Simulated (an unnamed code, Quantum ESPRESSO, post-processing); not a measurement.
# Charging Ti(0001), 4 layers, part 4 of 6

How does the Fermi level of Ti(0001), 4 layers move as charge is added against a counter-electrode?

Quantum ESPRESSO 7.5; plane-wave DFT, PBE, GBRV ultrasoft pseudopotentials; geometry by the unnamed code with PAW datasets.

So far. Step 6 (Ground state: charge 0.0113 e): The electrode's potential over the Fermi level goes from 4.406 to 5.712 eV, the far face's from 4.443 to 4.447 eV. Step 7 (Self-consistent run: charge 0.0226 e): The electrode's potential over the Fermi level goes from 5.712 to 7.042 eV, the far face's from 4.447 to 4.446 eV.

### Step 8. Ground state: charge 0.0452 e

q5.in

```
&control
  prefix = 'q5'
  outdir = './out'
  pseudo_dir = './pseudo'
  calculation = 'scf'
  tprnfor = .true.
/
&system
  ibrav = 0
  nat = 4
  ntyp = 1
  ecutwfc = 40
  ecutrho = 200
  occupations = 'smearing'
  smearing = 'mv'
  degauss = 0.02
  assume_isolated = 'esm'
  esm_bc = 'bc3'
  tot_charge = 0.0452
/
&electrons
  conv_thr = 1e-08
  mixing_beta = 0.4
  electron_maxstep = 120
  mixing_mode = 'local-TF'
  startingpot = 'file'
/
ATOMIC_SPECIES
  Ti  47.8670  ti_pbe_v1.4.uspp.F.UPF
CELL_PARAMETERS angstrom
  2.95000000002073 0.00000000000000 0.00000000000000
  1.47500000001037 2.55477494118205 0.00000000000000
  0.00000000000000 0.00000000000000 22.02690000000000
ATOMIC_POSITIONS crystal
  Ti  0.666666666667 0.666666666667 -0.134194748211
  Ti  0.000000000000 0.000000000000 -0.027856588911
  Ti  0.666666666667 0.666666666667 0.081230747721
  Ti  -0.000000000000 0.000000000000 0.179593783028
K_POINTS automatic
  12 12 1 0 0 0
```

On the command line:

```bash
cp -r out/q4.save out/q5.save
OMP_NUM_THREADS=1 mpirun -n 4 pw.x -nk 4 -in q5.in > q5.out
```

The program printed:

```text
[banner, memory and clock lines left out]
Program PWSCF v.7.5 starts
[...]
Message from routine setup:
[...]
number of electrons       =        47.95
     number of Kohn-Sham states=           29
     kinetic-energy cutoff     =      40.0000  Ry
     charge density cutoff     =     200.0000  Ry
[...]
number of k points=    19  Marzari-Vanderbilt smearing, width (Ry)=  0.0200
[...]
Dense  grid:    53587 G-vectors     FFT dimensions: (  25,  25, 192)
[...]
The initial density is read from file :
[...]
negative rho (up, down):  4.812E-03 0.000E+00
     Starting wfcs are   40 randomized atomic wfcs
[...]
negative rho (up, down):  5.528E-03 0.000E+00
[...]
estimated scf accuracy    <      15.36992710 Ry
[...]
negative rho (up, down):  4.477E-03 0.000E+00
[...]
estimated scf accuracy    <       1.96897990 Ry
[...]
negative rho (up, down):  4.968E-03 0.000E+00
[...]
estimated scf accuracy    <       0.59744474 Ry
[...]
negative rho (up, down):  4.407E-03 0.000E+00
[...]
estimated scf accuracy    <       0.12052178 Ry
[...]
negative rho (up, down):  4.471E-03 0.000E+00
[...]
estimated scf accuracy    <      10.87287543 Ry
[...]
negative rho (up, down):  4.381E-03 0.000E+00
[...]
estimated scf accuracy    <       0.35797584 Ry
[...]
negative rho (up, down):  3.540E-03 0.000E+00
[...]
estimated scf accuracy    <       2.96410971 Ry
[...]
negative rho (up, down):  3.321E-03 0.000E+00
[...]
estimated scf accuracy    <       4.24080090 Ry
[...]
negative rho (up, down):  3.298E-03 0.000E+00
[...]
estimated scf accuracy    <       1.55587092 Ry
[...]
negative rho (up, down):  3.273E-03 0.000E+00
[...]
estimated scf accuracy    <       1.16370408 Ry
[...]
negative rho (up, down):  3.538E-03 0.000E+00
[...]
estimated scf accuracy    <       2.25784643 Ry
[...]
negative rho (up, down):  3.287E-03 0.000E+00
[...]
estimated scf accuracy    <       1.08872065 Ry
[...]
negative rho (up, down):  2.927E-03 0.000E+00
[...]
estimated scf accuracy    <       0.94316255 Ry
[...]
negative rho (up, down):  2.884E-03 0.000E+00
[...]
estimated scf accuracy    <       0.96851485 Ry
[...]
negative rho (up, down):  2.886E-03 0.000E+00
[...]
estimated scf accuracy    <       0.69369680 Ry
[...]
negative rho (up, down):  2.882E-03 0.000E+00
[...]
estimated scf accuracy    <       0.50800547 Ry
[...]
negative rho (up, down):  3.581E-03 0.000E+00
[...]
estimated scf accuracy    <       0.23681101 Ry
[...]
negative rho (up, down):  3.979E-03 0.000E+00
[...]
estimated scf accuracy    <       0.35867649 Ry
[...]
negative rho (up, down):  3.741E-03 0.000E+00
[...]
estimated scf accuracy    <       0.00400184 Ry
[...]
negative rho (up, down):  3.728E-03 0.000E+00
[...]
estimated scf accuracy    <       0.01693677 Ry
[...]
negative rho (up, down):  3.636E-03 0.000E+00
[...]
estimated scf accuracy    <       0.01589737 Ry
[...]
negative rho (up, down):  3.861E-03 0.000E+00
[...]
estimated scf accuracy    <       0.00910693 Ry
[...]
negative rho (up, down):  3.932E-03 0.000E+00
[...]
estimated scf accuracy    <       0.00310692 Ry
[...]
negative rho (up, down):  4.180E-03 0.000E+00
[...]
estimated scf accuracy    <       0.00158510 Ry
[...]
negative rho (up, down):  4.221E-03 0.000E+00
[...]
estimated scf accuracy    <       0.00158712 Ry
[...]
negative rho (up, down):  4.211E-03 0.000E+00
[...]
estimated scf accuracy    <       0.00140154 Ry
[...]
negative rho (up, down):  4.206E-03 0.000E+00
[...]
estimated scf accuracy    <       0.00063479 Ry
[...]
negative rho (up, down):  4.137E-03 0.000E+00
[...]
estimated scf accuracy    <       0.00066669 Ry
[...]
negative rho (up, down):  4.096E-03 0.000E+00
[...]
estimated scf accuracy    <       0.00025224 Ry
[...]
negative rho (up, down):  4.144E-03 0.000E+00
[...]
estimated scf accuracy    <       0.00010516 Ry
[...]
negative rho (up, down):  4.361E-03 0.000E+00
[...]
estimated scf accuracy    <       0.00002345 Ry
[...]
negative rho (up, down):  4.468E-03 0.000E+00
[...]
estimated scf accuracy    <       0.00030384 Ry
[...]
negative rho (up, down):  4.604E-03 0.000E+00
[...]
estimated scf accuracy    <       0.00008844 Ry
[...]
negative rho (up, down):  4.831E-03 0.000E+00
[...]
estimated scf accuracy    <       0.00011724 Ry
[...]
negative rho (up, down):  4.818E-03 0.000E+00
[...]
estimated scf accuracy    <       0.00002028 Ry
[...]
negative rho (up, down):  4.842E-03 0.000E+00
[...]
estimated scf accuracy    <       0.00001110 Ry
[...]
negative rho (up, down):  4.895E-03 0.000E+00
[...]
estimated scf accuracy    <       0.00000180 Ry
[...]
negative rho (up, down):  4.914E-03 0.000E+00
[...]
estimated scf accuracy    <       0.00001484 Ry
[...]
negative rho (up, down):  4.913E-03 0.000E+00
[...]
estimated scf accuracy    <       0.00000066 Ry
[...]
negative rho (up, down):  4.926E-03 0.000E+00
[...]
estimated scf accuracy    <       0.00000057 Ry
[...]
negative rho (up, down):  4.925E-03 0.000E+00
[...]
estimated scf accuracy    <       0.00000045 Ry
[...]
negative rho (up, down):  4.924E-03 0.000E+00
[...]
estimated scf accuracy    <       0.00000007 Ry
[...]
negative rho (up, down):  4.924E-03 0.000E+00
[...]
estimated scf accuracy    <       0.00000010 Ry
[...]
negative rho (up, down):  4.923E-03 0.000E+00
[...]
estimated scf accuracy    <       0.00000004 Ry
[...]
negative rho (up, down):  4.929E-03 0.000E+00
[...]
the Fermi energy is    -9.7616 ev
!    total energy              =    -476.84008618 Ry
     estimated scf accuracy    <          8.7E-09 Ry
     smearing contrib. (-TS)   =      -0.00400038 Ry
     internal energy E=F+TS    =    -476.83608580 Ry
[...]
one-electron contribution =  -36573.45360582 Ry
     hartree contribution      =   18261.78347397 Ry
     xc contribution           =     -71.96945531 Ry
     ewald contribution        =   17906.80350136 Ry
     convergence has been achieved in  45 iterations
     negative rho (up, down):  4.929E-03 0.000E+00
[...]
Total force =     0.036478     Total SCF correction =     0.000388
[...]
```

This step gave:

| Item | Value |
| --- | --- |
| Fermi energy | -9.762 eV |
| slope of the potential above | 1.090 eV/Å |
| vacuum line at the upper end of the cell, over the Fermi level | 9.764 eV |

The electrode's potential over the Fermi level goes from 7.042 to 9.764 eV, the far face's from 4.446 to 4.446 eV.

Gauss's law asks for a slope of 180.95 q/A = 1.085 eV/Å in the gap; the run gives 1.090.

Each curve counts from the Fermi level of its own run.

The potential energy (potential at -0.0226 e) oscillates, so the rows of the table below give means over windows of 2.41 Å about each position, cut where the curve ends. Its maxima inside the range that stand out by 2 % of the span (Å: eV): -1.8: -0.235, 0.6: -0.0707, 2.9: -1.35, 6.5: 4.01. Its minima: -3.0: -19.6, -0.6: -19.3, 1.8: -19.2, 4.0: -19.4.

The runs together. The potential energy by z; means over each step:

```tsv
z (Å)	potential at -0.0226 e (eV)	potential at -0.0113 e (eV)	potential at 0 e (eV)	potential at 0.0113 e (eV)	potential at 0.0226 e (eV)	potential at 0.0452 e (eV)
-9.80	4.45	4.45	4.44	4.45	4.45	4.45
-7.39	4.44	4.44	4.43	4.44	4.44	4.44
-4.98	2.94	2.94	2.93	2.94	2.94	2.94
-2.57	-8.65	-8.65	-8.65	-8.65	-8.65	-8.64
-0.16	-8.41	-8.41	-8.41	-8.41	-8.41	-8.40
2.25	-9.20	-9.20	-9.20	-9.20	-9.20	-9.20
4.66	-6.85	-6.86	-6.88	-6.89	-6.90	-6.92
7.07	3.79	4.01	4.25	4.51	4.79	5.39
9.48	2.73	3.55	4.41	5.29	6.21	8.09
```

### Step 9. Potential against charge, and the capacitance

Read from the output:

| Property | Result |
| --- | --- |
| mean capacitance (straight-line fit) | 1.829 μF/cm² |
| effective gap ε₀/C | 4.841 Å |

Electrode's potential less the Fermi level against charge of the slab:

```tsv
charge of the slab (1e13 e/cm²)	electrode's potential less the Fermi level (eV)
-3.00	1.89
-1.50	3.13
0.00	4.41
1.50	5.71
3.00	7.04
6.00	9.76
```

Differential capacitance against charge of the slab:

```tsv
charge of the slab (1e13 e/cm²)	differential capacitance (μF/cm²)
-2.25	1.94
-0.75	1.88
0.75	1.84
2.25	1.81
4.50	1.76
```

### Step 10. Self-consistent run: constant Fermi level -5.0 eV

GC-SCF turns the question round: the Fermi level is set (gcscf_mu, against the electrode) and the charge is found.

mu0.in, as its differences from the input of step 8:

```diff
@@ -1,3 +1,3 @@
 &control
-  prefix = 'q5'
+  prefix = 'mu0'
   outdir = './out'
@@ -18,10 +18,14 @@
   esm_bc = 'bc3'
-  tot_charge = 0.0452
+  lgcscf = .true.
+  gcscf_mu = -5.0
+  gcscf_conv_thr = 0.001
 /
 &electrons
-  conv_thr = 1e-08
-  mixing_beta = 0.4
-  electron_maxstep = 120
-  mixing_mode = 'local-TF'
-  startingpot = 'file'
+  conv_thr = 1e-09
+  mixing_beta = 0.2
+  electron_maxstep = 160
+  mixing_mode = 'TF'
+  diagonalization = 'rmm-davidson'
+  diago_rmm_conv = .false.
+  diago_full_acc = .true.
 /
```

On the command line:

```bash
OMP_NUM_THREADS=1 mpirun -n 4 pw.x -nk 4 -in mu0.in > mu0.out
```

The program printed:

```text
[banner, memory and clock lines left out]
Program PWSCF v.7.5 starts

          URL

     Message from routine iosys:
     eigenvalues have to be converged: diago_rmm_conv=.TRUE.
     Message from routine setup:
     using ibrav=0 with symmetry is DISCOURAGED, use correct ibrav instead

     G-vector sticks info

     bravais-lattice index     =            0
     lattice parameter (alat)  =       5.5747  a.u.
     unit-cell volume          =    1120.2750 (a.u.)^3
     number of atoms/cell      =            4
     number of atomic types    =            1
     number of electrons       =        48.00
     number of Kohn-Sham states=           29
     kinetic-energy cutoff     =      40.0000  Ry
     charge density cutoff     =     200.0000  Ry
     scf convergence threshold =      1.0E-09
     mixing beta               =       0.2000
     number of iterations used =            8  TF        mixing
     Exchange-correlation=  SLA  PW   PBX  PBC
                           (   1   4   3   4   0   0   0)

     Effective Screening Medium Method
     Boundary Conditions: Vacuum-Slab-Metal
     total charge in unit cell        =   0.0000
     grid points for fit at edges     =        4

     >>>>> Grand-Canonical SCF is activated <<<<<
     Initial Total Charge  =     0.000000 e
     Target Fermi Energy   =    -5.000000 eV
     Thr. of Fermi Energy  =     0.001000 eV
     Wave-shift of Kerker  =     0.400000 bohr^-1
     Wave-shift of Hartree =     1.500000 bohr^-1
     Mixing Rate of Fermi  =     0.050000

     celldm(1)=   5.574692  celldm(2)=   0.000000  celldm(3)=   0.000000
     celldm(4)=   0.000000  celldm(5)=   0.000000  celldm(6)=   0.000000

     crystal axes: (cart. coord. in units of alat)
               a(1) = (   1.000000   0.000000   0.000000 )
               a(2) = (   0.500000   0.866025   0.000000 )
               a(3) = (   0.000000   0.000000   7.466746 )

     reciprocal axes: (cart. coord. in units 2 pi/alat)
               b(1) = (  1.000000 -0.577350  0.000000 )
               b(2) = (  0.000000  1.154701  0.000000 )
               b(3) = (  0.000000  0.000000  0.133927 )

     PseudoPot. # 1 for Ti read from file:
     ./pseudo/ti_pbe_v1.4.uspp.F.UPF
     Pseudo is Ultrasoft + core correction, Zval = 12.0
     Generated by new atomic code, or converted to UPF format
     Using radial grid of  851 points,  6 beta functions with:
                l(1) =   0
                l(2) =   0
                l(3) =   1
                l(4) =   1
                l(5) =   2
                l(6) =   2
     Q(r) pseudized with  6 coefficients,  rinner =    1.000   1.000   1.000
                                                       1.000   1.000

     atomic species   valence    mass     pseudopotential
     Ti               12.00    47.86700     Ti( 1.00)

[...]
4        Ti     tau(   4) = (   0.0000000   0.0000000   1.3409811  )

     number of k points=    19  Marzari-Vanderbilt smearing, width (Ry)=  0.0200
                       cart. coord. in units 2pi/alat
        k(    1) = (   0.0000000   0.0000000   0.0000000), wk =   0.0138889
        k(    2) = (   0.0000000   0.0962250   0.0000000), wk =   0.0833333
        k(    3) = (   0.0000000   0.1924501   0.0000000), wk =   0.0833333
        k(    4) = (   0.0000000   0.2886751   0.0000000), wk =   0.0833333
        k(    5) = (   0.0000000   0.3849002   0.0000000), wk =   0.0833333
        k(    6) = (   0.0000000   0.4811252   0.0000000), wk =   0.0833333
        k(    7) = (   0.0000000  -0.5773503   0.0000000), wk =   0.0416667
        k(    8) = (   0.0833333   0.1443376   0.0000000), wk =   0.0833333
        k(    9) = (   0.0833333   0.2405626   0.0000000), wk =   0.1666667
        k(   10) = (   0.0833333   0.3367877   0.0000000), wk =   0.1666667
        k(   11) = (   0.0833333   0.4330127   0.0000000), wk =   0.1666667
        k(   12) = (   0.0833333  -0.6254628   0.0000000), wk =   0.1666667
        k(   13) = (   0.1666667   0.2886751   0.0000000), wk =   0.0833333
        k(   14) = (   0.1666667   0.3849002   0.0000000), wk =   0.1666667
        k(   15) = (   0.1666667  -0.6735753   0.0000000), wk =   0.1666667
        k(   16) = (   0.1666667  -0.5773503   0.0000000), wk =   0.0833333
        k(   17) = (   0.2500000  -0.7216878   0.0000000), wk =   0.0833333
        k(   18) = (   0.2500000  -0.6254628   0.0000000), wk =   0.1666667
        k(   19) = (   0.3333333  -0.5773503   0.0000000), wk =   0.0277778

     Dense  grid:    53587 G-vectors     FFT dimensions: (  25,  25, 192)

     Smooth grid:    38363 G-vectors     FFT dimensions: (  24,  24, 180)

     Check: negative core charge=   -0.000004

     Initial potential from superposition of free atoms

     starting charge      43.9998, renormalised to      48.0000

     negative rho (up, down):  8.928E-03 0.000E+00
     Starting wfcs are   40 randomized atomic wfcs

     Self-consistent Calculation

     iteration #  1     ecut=    40.00 Ry     beta= 0.20
     Davidson diagonalization with overlap
     ethr =  1.00E-05,  avg # of iterations = 72.9

     negative rho (up, down):  9.307E-03 0.000E+00

     total energy              =    -477.20921204 Ry
     estimated scf accuracy    <       1.58542787 Ry

     total charge of GC-SCF    =       0.01502408 e
     the Fermi energy          =      -2.36155883 eV
                        (error :       2.63844117 eV)

     iteration #  2     ecut=    40.00 Ry     beta= 0.20
     Davidson diagonalization with overlap
     ethr =  1.00E-05,  avg # of iterations = 67.6

     negative rho (up, down):  9.624E-03 0.000E+00

     total energy              =    -476.13673086 Ry
     estimated scf accuracy    <       0.86091982 Ry

     total charge of GC-SCF    =       0.00860453 e
     the Fermi energy          =      -6.17286593 eV
                        (error :       1.17286593 eV)

     iteration #  3     ecut=    40.00 Ry     beta= 0.20
     RMM-DIIS diagonalization

 %%%%%%%%%%%%%%%%%%%%%%%%%%%%%%%%%%%%%%%%%%%%%%%%%%%%%%%%%%%%%%%%%%%%%%%%%%%%%%
     Error in routine c_bands (1):
     too many bands are not converged
 %%%%%%%%%%%%%%%%%%%%%%%%%%%%%%%%%%%%%%%%%%%%%%%%%%%%%%%%%%%%%%%%%%%%%%%%%%%%%%

     stopping ...
[the rest left out]
```

The program stopped the run after its cycles had begun.

The message: “c_bands (1): too many bands are not converged”. The eigensolver gave up; a looser start, smaller mixing or the cg solver usually get past it.

(Continued in part 5 of 6.)

[Logs are printed without paths, hosts, clocks, repeated set-up lines and the standing remarks that a program may print on its own settings, such as how far it seeks lower states.]

[Hosts, paths, dates, database ids (printed as entryN), source tags and the programs' standing remarks are cut or masked in the printed files.]

[Maps of the electrostatic potential energy from the unnamed code leave out the sawtooth potential of an applied field or a dipole correction, so their vacuum need not be flat; planar profiles and work functions include it.]
